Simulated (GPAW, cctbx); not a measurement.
# Reading charge transfer from structure factors

CrB2, P6/mmm (no. 191), a = 2.9715 Å, b = 2.9715 Å, c = 3.0286 Å, α = 90.00°, β = 90.00°, γ = 120.00°.

| atom | mult. | x | y | z |
| --- | --- | --- | --- | --- |
| Cr1 | 1 | 0 | 0 | 0 |
| B1 | 2 | 1/3 | 2/3 | 1/2 |

The structure was built from the AlB2 structure type, with a starting volume within about 10 % of a database entry's, and then relaxed; it need not be the stable form.

Absolute values of the static structure factors of the conventional cell from DFT (PBE, GPAW) against free spherical atoms, in electrons:

```
hkl  d (Å)  free atoms  crystal
001  3.029       13.15    12.57
100  2.573       15.58    15.18
101  1.961       18.56    18.46
002  1.514       17.78    17.74
110  1.486       17.56    17.40
111  1.334        9.39     9.39
102  1.305       10.94    10.86
200  1.287       10.82    10.90
201  1.184       13.38    13.29
112  1.060       13.85    13.84
```

**Question.** Which way does charge move, and which reflections show it best?

Project each element's phase sum on the total phase. |F| rises if density moves to atoms that scatter in phase and falls if it moves to atoms that scatter against it; the rule is for low angles, since changes of shape take over beyond. Where all elements are in phase the terms compete, and the compactness of the donor's and the acceptor's density matters too.

| hkl | Cr in phase | B in phase | change (e) | (%) |
| --- | --- | --- | --- | --- |
| 001 | +1.0 | -2.0 | -0.57 | -4.4 |
| 100 | +1.0 | -1.0 | -0.40 | -2.6 |
| 101 | +1.0 | +1.0 | -0.10 | -0.5 |
| 002 | +1.0 | +2.0 | -0.04 | -0.2 |
| 110 | +1.0 | +2.0 | -0.16 | -0.9 |
| 111 | +1.0 | -2.0 | -0.01 | -0.1 |
| 102 | +1.0 | -1.0 | -0.08 | -0.8 |
| 200 | +1.0 | -1.0 | +0.09 | +0.8 |

Low-angle reflections that set elements apart and change by more than 0.05 e: 001 and 100. The signs fit a gain of density on B and a loss on Cr. The best witness is 001, -4.4 %, where B enters with -2.0. The real-space density agrees: Voronoi charges Cr +0.46, B -0.23 e. The shortest bond, B–B, has Δρ = +0.17 e/Å³ at its midpoint, a covalent bond charge. Limits: a ferromagnetic start is the only order tried, and the real ground state may be antiferromagnetic or insulating.

What the underlying runs cost (CrB2), on shared hosts:

| program | run | level | atoms | k-mesh | cutoff | hardware | wall time |
| --- | --- | --- | --- | --- | --- | --- | --- |
| GPAW | relaxation | PBE, spin-polarised | 3 | 7×7×6 | 670 eV | 4 MPI ranks of Arm Neoverse V1 | 33 s |
| GPAW | SCF and density | PBE, spin-polarised | 3 | 9×9×8 | 550 eV | 4 MPI ranks of Arm Neoverse V1 | 14 s |
| cctbx | structure factors | – | – | – | – | 1 thread of Arm Neoverse V1 | 0.28 s |

Each time is that of one step. Some steps read the files of earlier runs, which need not all be listed here.

[Outputs are excerpts: Python notices, other lines and further rows are left out; steps that failed or that the build refused (PBEsol, TPSS) are not shown.]

[Logs are printed without paths, hosts, clocks, repeated set-up lines and the standing remarks that a program may print on its own settings, such as how far it seeks lower states.]
